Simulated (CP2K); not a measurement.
# Inner-shell spectrum of sulfamide, part 2 of 2

Where do the core excitations of sulfamide lie (S L₂,₃ edge), and which settings decide that?

CP2K 2026.2; core excitations of sulfamide by linear-response TDDFT with core-valence separation.

So far. Step 2 (Geometry): The optimisation converged. Bond lengths (Å): N1–S2 1.656, S2–N3 1.680, S2–O4 1.444, S2–O5 1.442, N–H 1.020. Step 4 (GW2X correction, S L₂,₃ edge): The lowest line over the strength cut lies at 173.76 eV, against 170.62 eV (PBEh(45%), aug-cc-pVDZ).

## 5. Another basis, S L₂,₃ edge

Level of this step: core excitations by linear-response TDDFT with core-valence separation, all-electron GAPW, PBEh(45%), spin-orbit coupling (CP2K).

Changed: basis from aug-cc-pVDZ to 6-311G**.

Contents of run.inp:

```
&GLOBAL
  PROJECT mol
  RUN_TYPE ENERGY
  PRINT_LEVEL LOW
  PREFERRED_DIAG_LIBRARY SCALAPACK
&END GLOBAL
&FORCE_EVAL
  &DFT
    BASIS_SET_FILE_NAME EMSL_BASIS_SETS
    POTENTIAL_FILE_NAME POTENTIAL
    AUTO_BASIS RI_XAS MEDIUM
    CHARGE 0
    &MGRID
      CUTOFF 300
      REL_CUTOFF 50
      NGRIDS 5
    &END MGRID
    &QS
      METHOD GAPW
    &END QS
    &POISSON
      PERIODIC NONE
      PSOLVER WAVELET
    &END POISSON
    &SCF
      SCF_GUESS ATOMIC
      EPS_SCF 1.0E-07
      MAX_SCF 60
    &END SCF
    &RELATIVISTIC
      METHOD ZORA
      ZORA_TYPE MP
      TRANSFORMATION ATOM
    &END RELATIVISTIC
    &XC
      &XC_FUNCTIONAL
        &HYB_GGA_XC_PBEH
          _BETA 0.45
        &END HYB_GGA_XC_PBEH
      &END XC_FUNCTIONAL
      &HF
        FRACTION 0.45
        &MEMORY
          MAX_MEMORY 3600
        &END MEMORY
      &END HF
    &END XC
    &XAS_TDP
      &DONOR_STATES
        DEFINE_EXCITED BY_INDEX
        ATOM_LIST 2
        STATE_TYPES 2p
        N_SEARCH 9
        LOCALIZE
      &END DONOR_STATES
      TAMM_DANCOFF T
      N_EXCITED 16
      EXCITATIONS RCS_SINGLET
      EXCITATIONS RCS_TRIPLET
      SOC
      GRID S 150 200
      &KERNEL
        RI_REGION 3
        &XC_FUNCTIONAL
          &HYB_GGA_XC_PBEH
            _BETA 0.45
          &END HYB_GGA_XC_PBEH
        &END XC_FUNCTIONAL
        &EXACT_EXCHANGE
          FRACTION 0.45
        &END EXACT_EXCHANGE
      &END KERNEL
    &END XAS_TDP
    &LOCALIZE
    &END LOCALIZE
  &END DFT
  &SUBSYS
    &CELL
      ABC 12 12 12
      PERIODIC NONE
    &END CELL
    &TOPOLOGY
      &CENTER_COORDINATES
      &END CENTER_COORDINATES
    &END TOPOLOGY
    &COORD
      N    -1.462724   -0.032484   -0.261253
      S     0.020712   -0.574936    0.235650
      N     1.114603    0.638492   -0.155341
      O    -0.084329   -0.670565    1.672759
      O     0.370050   -1.681230   -0.620333
      H    -1.472862    0.216860   -1.250865
      H    -1.806131    0.724988    0.329546
      H     1.401697    1.152461    0.678977
      H     1.918985    0.226413   -0.629140
    &END COORD
    &KIND N
      BASIS_SET 6-311G**
      POTENTIAL ALL
    &END KIND
    &KIND S
      BASIS_SET 6-311G**
      POTENTIAL ALL
    &END KIND
    &KIND O
      BASIS_SET 6-311G**
      POTENTIAL ALL
    &END KIND
    &KIND H
      BASIS_SET 6-311G**
      POTENTIAL ALL
    &END KIND
  &END SUBSYS
&END FORCE_EVAL
```

Started as:

```bash
OMP_NUM_THREADS=2 cp2k.psmp -i run.inp -o run.out
```

Numbers of over 12 decimals in the logs are rounded to 6 here.

The program printed:

```text
 [... SCF ...]
 Total energy:                                              -661.971026
 [...]
  # Start of calculations for donor state of type 2p for atom   2 of kind S
    The following localized MO(s) have been associated with the donor state(s)
    based on the overlap with the components of a minimal STO basis:
                                             Spin   MO index     overlap(sum)
                                                1          7          1.61925
[...]
1         9      1.000
    Calculations done:
    First singlet XAS excitation energy (eV):                170.224578
    First triplet XAS excitation energy (eV):                169.467748
    First SOC XAS excitation energy (eV):                    169.191998
  !===========================================================================!
  !     End of TDDFPT driven X-rays absorption spectroscopy calculations      !
  !===========================================================================!
 ENERGY| Total FORCE_EVAL ( QS ) energy [hartree]           -661.971026
```

Run time: 34 s. Hardware: 2 threads of Intel Xeon 6975P-C (Granite Rapids), shared host; peak memory 1.2 GiB.

The lowest line over the strength cut lies at 169.58 eV, against 170.62 eV (PBEh(45%), aug-cc-pVDZ).

```tsv
atom	energy (eV)	states	strength, one atom
S2 (bonded to 2 N and 2 O)	169.58	1	0.0024
	169.60	1	0.0009
	169.71	3	0.0075
	169.97	2	0.0014
```

## 6. A changed run, S L₂,₃ edge

In this try the input is made faulty on purpose, to show what that does.

Contents of run.inp:

```
&GLOBAL
  PROJECT mol
  RUN_TYPE ENERGY
  PRINT_LEVEL LOW
  PREFERRED_DIAG_LIBRARY SCALAPACK
&END GLOBAL
&FORCE_EVAL
  &DFT
    BASIS_SET_FILE_NAME EMSL_BASIS_SETS
    POTENTIAL_FILE_NAME POTENTIAL
    AUTO_BASIS RI_XAS MEDIUM
    CHARGE 0
    &MGRID
      CUTOFF 300
      REL_CUTOFF 50
      NGRIDS 5
    &END MGRID
    &QS
      METHOD GAPW
    &END QS
    &POISSON
      PERIODIC NONE
      PSOLVER WAVELET
    &END POISSON
    &SCF
      SCF_GUESS RESTART
      EPS_SCF 1.0E-07
      MAX_SCF 60
    &END SCF
    &RELATIVISTIC
      METHOD ZORA
      ZORA_TYPE MP
      TRANSFORMATION ATOM
    &END RELATIVISTIC
    &XC
      &XC_FUNCTIONAL
        &HYB_GGA_XC_PBEH
          _BETA 0.45
        &END HYB_GGA_XC_PBEH
      &END XC_FUNCTIONAL
      &HF
        FRACTION 0.45
        &MEMORY
          MAX_MEMORY 3600
        &END MEMORY
      &END HF
    &END XC
    &XAS_TDP
      &DONOR_STATES
        DEFINE_EXCITED BY_INDEX
        ATOM_LIST 2
        STATE_TYPES 2p
        N_SEARCH 9
        LOCALIZE
      &END DONOR_STATES
      TAMM_DANCOFF T
      N_EXCITED 16
      EXCITATIONS RCS_SINGLET
      EXCITATIONS RCS_TRIPLET
      SOC
      GRID S 10 15
      &KERNEL
        RI_REGION 3
        &XC_FUNCTIONAL
          &HYB_GGA_XC_PBEH
            _BETA 0.45
          &END HYB_GGA_XC_PBEH
        &END XC_FUNCTIONAL
        &EXACT_EXCHANGE
          FRACTION 0.45
        &END EXACT_EXCHANGE
      &END KERNEL
    &END XAS_TDP
    &LOCALIZE
    &END LOCALIZE
  &END DFT
  &SUBSYS
    &CELL
      ABC 12 12 12
      PERIODIC NONE
    &END CELL
    &TOPOLOGY
      &CENTER_COORDINATES
      &END CENTER_COORDINATES
    &END TOPOLOGY
    &COORD
      N    -1.462724   -0.032484   -0.261253
      S     0.020712   -0.574936    0.235650
      N     1.114603    0.638492   -0.155341
      O    -0.084329   -0.670565    1.672759
      O     0.370050   -1.681230   -0.620333
      H    -1.472862    0.216860   -1.250865
      H    -1.806131    0.724988    0.329546
      H     1.401697    1.152461    0.678977
      H     1.918985    0.226413   -0.629140
    &END COORD
    &KIND N
      BASIS_SET aug-cc-pVDZ
      POTENTIAL ALL
    &END KIND
    &KIND S
      BASIS_SET aug-cc-pVDZ
      POTENTIAL ALL
    &END KIND
    &KIND O
      BASIS_SET aug-cc-pVDZ
      POTENTIAL ALL
    &END KIND
    &KIND H
      BASIS_SET aug-cc-pVDZ
      POTENTIAL ALL
    &END KIND
  &END SUBSYS
&END FORCE_EVAL
```

The program printed:

```text
 [... SCF ...]
 Total energy:                                              -661.892013
 [...]
  # Start of calculations for donor state of type 2p for atom   2 of kind S
    The following localized MO(s) have been associated with the donor state(s)
    based on the overlap with the components of a minimal STO basis:
                                             Spin   MO index     overlap(sum)
                                                1          7          1.68976
[...]
1         9      1.000
    Calculations done:
    First singlet XAS excitation energy (eV):                171.206371
    First triplet XAS excitation energy (eV):                170.588287
    First SOC XAS excitation energy (eV):                    170.300106
  !===========================================================================!
  !     End of TDDFPT driven X-rays absorption spectroscopy calculations      !
  !===========================================================================!
 ENERGY| Total FORCE_EVAL ( QS ) energy [hartree]           -661.892013
```

It took 12 s on 2 threads; peak memory 1.3 GiB.

The input has a fault: the atomic grid of the kernel is far too coarse. The lowest line over the strength cut lies at 170.63 eV, against 170.62 eV (PBEh(45%), aug-cc-pVDZ).

```tsv
atom	energy (eV)	states	strength, one atom
S2 (bonded to 2 N and 2 O)	170.63	1	0.0027
	170.64	1	0.0010
	170.75	1	0.0042
	170.77	2	0.0016
```

## 7. The S L₂,₃ edge level by level

```tsv
level	exact exchange (%)	S2 (eV)
PBEh(45%)	45	172.4
PBEh(45%) + GW2X	45	175.6
```

First maxima of the broadened partial spectra.

## 8. What came out

| Quantity | Value |
| --- | --- |
| S L₂,₃ edge, leading lines, PBEh(45%) + GW2X | S2 173.89 eV |

**Reading.** Lines are vertical, at one geometry, with no vibrational structure. GW2X ionisation energies and lines can be off by 1 to 2 eV either way, and a good line position may hide errors that cancel. Rydberg lines, and the discretised continuum above threshold, depend on the basis and the box.

[Banner, clock and machine lines of the logs are left out without a mark of their own.]

[Logs are printed without paths, hosts, clocks, repeated set-up lines and the standing remarks that a program may print on its own settings, such as how far it seeks lower states.]

[Hosts, paths, dates, database ids (printed as entryN), source tags and the programs' standing remarks are cut or masked in the printed files.]
